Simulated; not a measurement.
## GaS (GaSe type monolayer): the gap up the ladder of methods

What gap does each level of theory give for GaS (GaSe type monolayer), and in what time?

Main program and level: unnamed code; density functionals, hybrids and G0W0, plane waves, PAW.

## Step 1: The starting structure

The cell holds 4 atoms: 2 Ga and 2 S. Its edges and angles: a = 3.592 Å, b = 3.592 Å, c = 32.500 Å, α = 90.0°, β = 90.0°, γ = 120.0°. Vacuum lies along c.

The structure was relaxed with PBE-D3(BJ). The runs that relaxed it are not among those shown. The Coulomb interaction is cut off across the vacuum.

The logs state that the PAW files were generated under PBE.

## Step 2: PBE on the 6×6×1 mesh

Levels along a band path and on the mesh show where this functional puts the band edges.

This step: DFT, PBE, plane waves, PAW; PAW set soft_1.

Input file input.yaml:

```yaml
crystal:
  lattice:
    - [3.5920974982, 0.0, 0.0]
    - [-1.7960487491, 3.1108476863, 0.0]
    - [0.0, 0.0, 32.5]
  atoms:
    - { symbol: Ga, position: [0.3333333333, 0.6666666667, 0.5377027819] }
    - { symbol: Ga, position: [0.3333333333, 0.6666666667, 0.4622972181] }
    - { symbol: S, position: [0.6666666667, 0.3333333333, 0.571334779] }
    - { symbol: S, position: [0.6666666667, 0.3333333333, 0.428665221] }
  periodic: [true, true, false]
kpoints:
  mp_grid: { grid: [6, 6, 1] }
  band_path:
    path:
      - [0, 0, 0]
      - [0.5, 0, 0]
      - [0.3333333333333, 0.3333333333333, 0]
      - [0, 0, 0]
    npoints: 10
hamiltonian:
  xc: pbe
  pseudopotentials: { kind: paw, paw: { folder: soft_1 } }
scf:
  occupations: { method: fermi_dirac, width: 0.02 }
  n_extra_bands: 5
output:
  eigenvalues: true
  write_density: true
  write_potential: true
  elf: true
  volumetric_format: npy
```

The run is started by

```
$ dft run input.yaml --threads 3 --pin off --max-ram 92160MiB --backend cuda --events-out ev --progress --plain --runs-dir out --devices 1 --max-vram 13GiB
```

Numbers of over 12 decimals in the logs are rounded to 6 here.

Log:

```text
scf.n_extra_bands = 5 over 19 filled bands (N_el = 38.0): the run solves 24 bands
GPUs: using 1 of 1 available (devices: 1).
Engine: dft, x86_64-unknown-linux-gnu
Pseudopotentials: kind: paw
Pseudopotential: Ga, paw, valence charge 13, recommended cutoff 420 eV (normal), soft_1/Ga.paw
Pseudopotential: S, paw, valence charge 6, recommended cutoff 420 eV (normal), soft_1/S.paw
Functional definition: PBE
  parameter kappa = 0.804
  parameter beta = 0.066725
  exchange = pbe_x(kappa = kappa, mu = beta*pi^2/3)
  correlation = pbe_c(beta = beta)
device memory: the entry about to start is reckoned to put 4.2 GiB on a device that reports 32.0 GiB free (of which the cap on the GPU budget leaves the run 13.0 GiB)
GPU FFT provider: cuFFT
GPU libraries: cuBLAS 13.8.2, cuFFT 12.4.0, cuSOLVER 12.3.4
Crystal: 4 atoms, lattice volume = 363.170 Å³
Basis set: ecut = 420 eV, 6985 PW (Γ)
Bands: 24, of which v1, the nominal top of the filled ones, is band 19 counted from 1 (18 counted from 0)
Symmetry: 12 space group operations
Space group: P-6m2 (ITA 187), of the structure as read, at distance tolerance 7.1e-5 Å
k-points: 7 of 36 (time reversal used)
Non-local potential: Ga, projectors of the file, l = 0: 2, l = 1: 2, l = 2: 3, l = 3: 1
Non-local potential: S, projectors of the file, l = 0: 2, l = 1: 2, l = 2: 1
PAW form: soft (Blöchl's): semilocal exchange-correlation on the pseudo side does not see the compensation charge
PAW one-centre angular grid: Ga, 590 points (default); XC on 64 Gauss nodes
PAW one-centre angular grid: S, 110 points (default); XC on 64 Gauss nodes
Initial density: superposition of atomic densities (neutral atoms: chi_scale 0, normalization atom)
Initial wavefunctions: pseudopotential atomic-orbital guess
GPU buffer pool allocated for 140625 grid points (all kernels)
GPU transforms: local potential and band sums: pruned to the plane-wave sphere, on 25×25×225
Functional: x = pbe(κ = 0.804, μ = 0.219515), c = pbe(β = 0.066725)
SCF iter   1: F=—  HF=-9373.233940 eV  |F-HF|=—  |Δ(HF+E_count)|=         —  Δρ=2.16e-2  dr2=1.95e0  ethr=3.10e-3  ⟨swp⟩=14.6  Hψ=1296  notcnv=0
preconditioner: auto → Resta (q_TF=auto, 1.873 Å⁻¹)  ε∞=1.7  [insulator: Δε(μ)=2.711 eV  Ē_g=14.086 eV  σ=0.020 eV  W_gap=1.00  n_scr=18 (ndim 8)  ℏωp=12.0 eV  f_vac=0.736  D(μ)=0.00/eV (n_scr^D=0)  ε∞_Penn≈1.7  vacuum switching on, ρ_ref=1.4e-2 e/Å³]
SCF iter   2: F=—  HF=-9372.839605 eV  |F-HF|=—  |Δ(HF+E_count)|=   3.94e-1  Δρ=1.13e-2  dr2=4.68e-1  ethr=3.10e-3  ⟨swp⟩=5.0  Hψ=492  notcnv=0  defer=7
SCF iter   3: F=—  HF=-9372.806186 eV  |F-HF|=—  |Δ(HF+E_count)|=   3.34e-2  Δρ=5.22e-3  dr2=1.43e-1  ethr=1.23e-3  ⟨swp⟩=4.6  Hψ=383  notcnv=0  defer=7
SCF iter   4: F=—  HF=-9372.787383 eV  |F-HF|=—  |Δ(HF+E_count)|=   1.88e-2  Δρ=1.66e-3  dr2=5.60e-3  ethr=3.77e-4  ⟨swp⟩=4.9  Hψ=453  notcnv=0  defer=7
SCF iter   5: F=—  HF=-9372.788441 eV  |F-HF|=—  |Δ(HF+E_count)|=   1.06e-3  Δρ=1.80e-4  dr2=9.76e-5  ethr=1.47e-5  ⟨swp⟩=2.9  Hψ=295  notcnv=0  defer=7
SCF iter   6: F=—  HF=-9372.788600 eV  |F-HF|=—  |Δ(HF+E_count)|=   1.59e-4  Δρ=4.24e-5  dr2=8.26e-6  ethr=2.57e-7  ⟨swp⟩=3.6  Hψ=417  notcnv=0  defer=7
SCF iter   7: F=—  HF=-9372.788601 eV  |F-HF|=—  |Δ(HF+E_count)|=   1.64e-6  Δρ=1.65e-5  dr2=1.23e-6  ethr=2.17e-8  ⟨swp⟩=2.3  Hψ=331  notcnv=0  defer=7
SCF iter   8: F=—  HF=-9372.788601 eV  |F-HF|=—  |Δ(HF+E_count)|=   6.01e-7  Δρ=5.83e-6  dr2=1.41e-7  ethr=3.24e-9  ⟨swp⟩=3.0  Hψ=334  notcnv=0  defer=7
SCF iter   9: F=-9372.788601 eV  HF=-9372.788601 eV  |F-HF|=1.13e-9  |Δ(HF+E_count)|=   5.20e-9  Δρ=8.87e-7  dr2=3.79e-9  ethr=2.63e-10  ⟨swp⟩=13.0  Hψ=710  notcnv=0
SCF 1 converged in 9 iterations: F = -9372.788601 eV  dr2 = 3.79e-9
[...]
device memory: the entry about to start is reckoned to put 2.7 GiB on a device that reports 32.2 GiB free (of which the cap on the GPU budget leaves the run 13.0 GiB)
NSCF: frozen V_eff on 31 k-points, pencils in batches of 32, up to order 108
WARN: The output density's exchange-correlation potential varies sharply where the density is thin. Do not read a vacuum level from v_tot or v_xc, or from such a field of the output density. On a cell that repeats whose density bears no net charge and no dipole along the vacuum's axis use v_es (v_loc + v_h of the components); under efield.dipole_correction with no amplitude use v_es + v_field, which holds any externa [...]
SCF converged after 9 iterations
Free energy (F): -9372.788601 eV
Harris-Foulkes:  -9372.788601 eV  (|F-HF|=1.13e-9)
Internal energy: -9372.788601 eV  (E = F + TS)
E sigma→0 (E₀):  -9372.788601 eV
Fermi energy:    -4.990873 eV
--- Per-component energies (eV) ---
  E_band       = -608.844812
  E_kinetic    = 433.624555
  E_local      = -75212.089143  (includes V_loc(G=0)·N_el)
  E_nonlocal   = -116.758437
  E_hartree    = 37698.057437
  E_xc         = -303.634562
  E_vxc        = -276.184087  (∫ρ·V_xc dr)
  E_paw        = -5200.231877  (= ΣΔE_a)
  E_vpaw       = -833.547099  (= ΣTr[D̂ρ^β])
  E_aug_tail   = -0.000421  (compensation charges beyond the density's cutoff)
  E_ewald      = 33328.243846
  E_smearing   = -0.000000  (= −TS)
  E_closure    = -0.000000  (closes the sum)
  Σ components = -9372.788601   (vs F -9372.788601, Δ=0.00e0)
--- Band table (eV; the first three rows and the last of 7) ---
  k-point 0: bands = [... 15 lower, -7.0773, -6.9806, -6.9806, -6.3740, -3.6623, -2.5921, -0.8716, -0.8716, ... 1 higher]
  k-point 1: bands = [... 15 lower, -8.2756, -7.4702, -7.3312, -6.2696, -2.7170, -2.3529, -0.9713 (-0.9713°), -0.4820, ... 1 higher]
  k-point 2: bands = [... 15 lower, -8.3850, -8.1038, -7.9081, -6.6959, -3.4972, -3.0323, -1.0840, -0.9931, ... 1 higher]
  k-point 6: bands = [... 15 lower, -9.9852, -8.4438, -7.8153, -7.6162, -3.5185, -2.3744, -1.2709, -0.4667, ... 1 higher]
  ° read free of the cell's end (the report's vacuum.weakly_bound_levels)
```

Run time: 6.7 s. Hardware: 1 × NVIDIA H100 80GB HBM3 (shared by 6 runs) with 3 threads of AMD EPYC 7R13 (Zen 3), shared host; peak memory 1 GiB; 9.3 s of CPU time.

In the SCF lines HF is the Harris–Foulkes energy and dr2 the Hartree energy of the density residual, in eV; the loop may stop once dr2 is under the threshold and the program's other checks hold. Hψ counts applications of the Hamiltonian.

This step gave:

- filled bands: 19
- gap: 2.538 eV
- valence top at: k = (0.100, 0.100, 0.000)
- conduction bottom at: M
- least direct gap: 2.712 eV
- cell height: 32.5 Å
- thickness between outer atoms: 4.637 Å
- ionisation potential (top face): 6.264 eV
- electron affinity (top face): 3.726 eV

Over mesh and path the gap is 2.538 eV, from k = (0.100, 0.100, 0.000) to k = (0.500, 0.000, 0.000). The least direct gap found is 2.712 eV, at k = Γ. On the 6×6×1 mesh alone the same run gives 2.544 eV, so that mesh misses an edge of PBE: 2.544 − 2.538 = +0.006 eV. The program's warnings for this run: xc potential rough in thin density.

## Step 3: PBE+SOC on the 6×6×1 mesh

This run has two-component orbitals with spin-orbit coupling.

This step: DFT, PBE with spin-orbit coupling, plane waves, PAW; PAW set soft_1.

input.yaml, the sections that differ from step 2:

```yaml
kpoints:
  mp_grid: { grid: [6, 6, 1] }
  band_path:
    path:
      - [0.0, 0.0, 0.0]
      - [0.5, 0.0, 0.0]
      - [0.3333333333, 0.3333333333, 0.0]
      - [0.1, 0.1, 0.0]
    npoints: 1
hamiltonian:
  xc: pbe
  pseudopotentials: { kind: paw_fr, paw: { folder: soft_1 } }
scf:
  occupations: { method: fixed }
  n_extra_bands: 10
magnetization:
  noncollinear: true
  spin_orbit: true
# crystal, output: as in step 2
```

Log:

```text
[...]
GPUs: using 1 of 1 available (devices: 1).
[...]
non-collinear run that drives no moment, with spin-orbit: no starting moment large enough to seed its density (crystal.atoms[].spin), no starting occupations that ask for one, no magnetisation constraint and no magnetic field, so the semilocal B_xc is pinned to zero
[...]
GPU FFT provider: cuFFT
GPU libraries: cuBLAS 13.8.2, cuFFT 12.4.0, cuSOLVER 12.3.4
Crystal: 4 atoms, lattice volume = 363.170 Å³
Basis set: ecut = 420 eV, 6985 PW (Γ)
Bands: 48, of which v1, the nominal top of the filled ones, is band 38 counted from 1 (37 counted from 0)
Symmetry: 12 space group operations + 12 with time reversal
[...]
k-points: 7 of 36 (time reversal used)
Projection manifold: j_resolved (fully-relativistic pseudo-atomic orbitals)
[...]
GPU buffer pool allocated for 140625 grid points (all kernels)
[...]
Absolute magnetization: 0.0000 μB (∫|m|)
  site 0: m = (+0.0000, +0.0000, +0.0000) μB, |m| = 0.0000 μB  (R = 0.97 Å)
  site 1: m = (+0.0000, +0.0000, +0.0000) μB, |m| = 0.0000 μB  (R = 0.97 Å)
  site 2: m = (+0.0000, +0.0000, +0.0000) μB, |m| = 0.0000 μB  (R = 0.97 Å)
  site 3: m = (+0.0000, +0.0000, +0.0000) μB, |m| = 0.0000 μB  (R = 0.97 Å)
Free energy (F): -9372.959651 eV
[...]
Internal energy: -9372.959651 eV  (E = F + TS)
E sigma→0 (E₀):  -9372.959651 eV
Fermi energy:    -6.268410 eV
[...]
--- Band table (eV; the first three rows and the last of 7) ---
  k-point 0: bands = [... 34 lower, -6.9454, -6.9454, -6.3704, -6.3704, -3.6617, -3.6617, -2.5935, -2.5935, ... 6 higher]
  k-point 1: bands = [... 34 lower, -7.3316, -7.3316, -6.2684, -6.2684, -2.7165, -2.7165, -2.3544, -2.3544, ... 6 higher]
  k-point 2: bands = [... 34 lower, -7.9087, -7.9087, -6.6951, -6.6951, -3.4971, -3.4971, -3.0318, -3.0318, ... 6 higher]
  k-point 6: bands = [... 34 lower, -7.8226, -7.8082, -7.6261, -7.6063, -3.5279, -3.5077, -2.3873, -2.3604, ... 6 higher]
  ° read free of the cell's end (the report's vacuum.weakly_bound_levels)
[key lines of the parts left out:]
SCF converged after 9 iterations
Magnetization: |M| = 0.0000 μB,  M = (+0.0000, +0.0000, +0.0000) μB
```

Elapsed: 9.5 s, on 1 × NVIDIA H100 80GB HBM3 (shared by 6 runs) with 3 threads; peak memory 1.1 GiB; 9.2 s of CPU time.

This step gave:

* gap: 2.536 eV
* valence top at: k = (0.100, 0.100, 0.000)
* conduction bottom at: M
* least direct gap: 2.709 eV
* cell height: 32.5 Å
* thickness between outer atoms: 4.637 Å
* ionisation potential (top face): 6.261 eV
* electron affinity (top face): 3.725 eV

Over mesh and listed points the gap is 2.536 eV, from k = (0.100, 0.100, 0.000) to k = (0.500, 0.000, 0.000). The least direct gap found is 2.709 eV, at k = Γ. On the 6×6×1 mesh alone the same run gives 2.543 eV, so that mesh misses an edge of PBE+SOC: 2.543 − 2.536 = +0.007 eV. PBE+SOC against PBE: 2.536 − 2.538 = −0.002 eV, with the same mesh, set of files (read in its fully relativistic form for the spin-orbit run) and cutoff, and both edges at the same k points. The spin-orbit run sees mesh and listed points alone, so its gap is an upper bound: the coupling can move an edge off these points, the more so as this crystal has no centre of inversion, and the change over the zone, its sign included where it is small, is not known. The program's warnings for this run: xc potential rough in thin density.

## Step 4: HSE06 on the 6×6×1 mesh

HSE06 mixes in a quarter of exact exchange at short range.

This step: DFT, HSE06, plane waves, PAW; PAW set soft_1.

Edit input.yaml of step 3 so:

```diff
@@ -21,10 +21,7 @@
 hamiltonian:
-  xc: pbe
-  pseudopotentials: { kind: paw_fr, paw: { folder: soft_1 } }
+  xc: hse06
+  pseudopotentials: { kind: paw, paw: { folder: soft_1 } }
 scf:
   occupations: { method: fixed }
-  n_extra_bands: 10
-magnetization:
-  noncollinear: true
-  spin_orbit: true
+  n_extra_bands: 5
 output:
```

Log:

```text
[...]
GPUs: using 1 of 1 available (devices: 1).
[...]
davidson cushion auto → on  (no smearing: the cushion is to keep the highest requested band from converging to the state above it; pin scf.eigensolver.cushion to override)
[...]
GPU FFT provider: cuFFT
GPU libraries: cuBLAS 13.8.2, cuFFT 12.4.0, cuSOLVER 12.3.4
Crystal: 4 atoms, lattice volume = 363.170 Å³
Basis set: ecut = 420 eV, 6985 PW (Γ)
[...]
k-point 0: bands = [... 15 lower, -7.7799, -7.6752, -7.6752, -6.9734, -3.2382, -2.1737, -0.3939, -0.3939, ... 1 higher]
  k-point 1: bands = [... 15 lower, -9.0843, -8.2019, -8.0553, -6.8779, -2.2415, -1.9937, -0.5119, -0.1439, ... 1 higher]
  k-point 2: bands = [... 15 lower, -9.2428, -8.8906, -8.6865, -7.3283, -3.2907, -2.5945, -0.7087, -0.6254, ... 1 higher]
  k-point 6: bands = [... 15 lower, -10.9482, -9.3252, -8.6471, -8.2863, -3.3981, -1.8650, -0.9661, -0.0420, ... 1 higher]
  the weakly bound empty levels are not read free of the cell's end (exact_exchange)
[key lines of the parts left out:]
Free energy (F): -9374.960639 eV
Fermi energy:    -6.877922 eV
```

The job ended after 33 s (1 × NVIDIA H100 80GB HBM3 (shared by 6 runs) with 3 threads; peak memory 1.6 GiB).

Numbers from this step:

| Property | Result |
| --- | --- |
| gap | 3.299 eV |
| valence top at | k = (0.100, 0.100, 0.000) |
| conduction bottom at | M |
| least direct gap | 3.735 eV |
| ionisation potential (top face) | 6.873 eV |
| electron affinity (top face) | 3.574 eV |
| exact-exchange fraction | 0.25 |

Over mesh and listed points the gap is 3.299 eV, from k = (0.100, 0.100, 0.000) to k = (0.500, 0.000, 0.000). The least direct gap found is 3.735 eV, at k = Γ. On the 6×6×1 mesh alone the same run gives 3.304 eV, so that mesh misses an edge of HSE06: 3.304 − 3.299 = +0.005 eV. HSE06 against PBE: 3.299 − 2.538 = +0.761 eV, with the same mesh, files and cutoff, and both edges at the same k points. The program's warnings for this run: xc potential rough in thin density.

[end of part 1 of 2]

[Paths, hosts, dates, memory and timing lines, banners, echoed tables and standing remarks are left out of the program output.]

[Logs are printed without paths, hosts, clocks, repeated set-up lines and the standing remarks that a program may print on its own settings, such as how far it seeks lower states.]

[Runs of the session that timed out or met a known fault of the program may be left out.]

[Cells called generated may have been cut or substituted from an entry of the Crystallography Open Database or the Materials Project.]

[Hosts, paths, dates, database ids (printed as entryN), source tags and the programs' standing remarks are cut or masked in the printed files.]
